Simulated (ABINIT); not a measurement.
Records of electronic-structure calculations.

```xyz
5
Lattice="4.937 0.000 0.000 0.000 4.937 0.000 0.000 0.000 4.937" Properties=species:S:1:pos:R:3 pbc="T T T" subject="GePbSe3 (Pm-3m): zone-centre phonons" method="DFT LDA, scalar-relativistic, plane waves, HGH norm-conserving pseudopotentials" program="ABINIT 10.8.3" settings_of_one_run="cutoff 20 Ha, 6×6×6 k-mesh, nonlocal form Legendre, fermi-dirac occupations, smearing width 0.01 Ha, q point (0, 0, 0), tolvrs 1.00e-10" notes="The structure was built from a prototype and need not be the compound’s stable phase. The program’s warnings: Pseudopotential file pspxc: 1, not equal TO input ixc: 7 
. These are harmonic frequencies: anharmonic shifts and widths and the lattice’s thermal expansion are left out. Spin-orbit coupling is left out, which can matter for the heavy elements here. The HGH files keep few electrons and have no core correction, which is cheap but rough for Ge and Pb. In a metal the frequencies hang on the k mesh and the smearing, most of all near Kohn anomalies." space_group_after_relaxation="Pm-3m" volume_per_atom="24.1 Å³" highest_optical_zone_centre_mode_no_lo_to_term="197.6 cm⁻¹" lowest_optical_zone_centre_mode="-94.6 cm⁻¹" imaginary_optical_modes_at_the_zone_centre_no_q_mesh_in_this_session="yes"
Pb    0.000    0.000    0.000
Ge    2.469    2.469    2.469
Se    2.469    2.469    0.000
Se    2.469    0.000    2.469
Se    0.000    2.469    2.469
```

Wall times in the study that this comes from, which may hold more runs than are used here (ABINIT, LDA, GePbSe3, 5 atoms), on shared hosts:

| run | k-mesh | cutoff | hardware | wall time |
| --- | --- | --- | --- | --- |
| single point | 4×4×4 | 20 Ha | 4 MPI ranks of Arm Neoverse V1 | 6.9 s |
| relax cell and atoms | 4×4×4 | 21 Ha | 4 MPI ranks of Arm Neoverse V1 | 27 s |
| relax cell and atoms | 6×6×6 | 26 Ha | 4 MPI ranks of Arm Neoverse V1 | 63 s |
| single point | 6×6×6 | 20 Ha | 4 MPI ranks of Arm Neoverse V1 | 15 s |
| zone-centre linear response | 6×6×6 | 20 Ha | 4 MPI ranks of Arm Neoverse V1 | 2 min |
| zone-centre analysis | 6×6×6 | 20 Ha | 1 thread of Arm Neoverse V1 | 0.52 s |

Each time is that of one step. Some steps read the files of earlier runs, which need not all be listed here.

[Host names and launcher messages were left out of these logs when they were recorded.]

[Logs are printed without paths, hosts, clocks, repeated set-up lines and the standing remarks that a program may print on its own settings, such as how far it seeks lower states.]

[Hosts, paths, dates, database ids (printed as entryN), source tags and the programs' standing remarks are cut or masked in the printed files.]
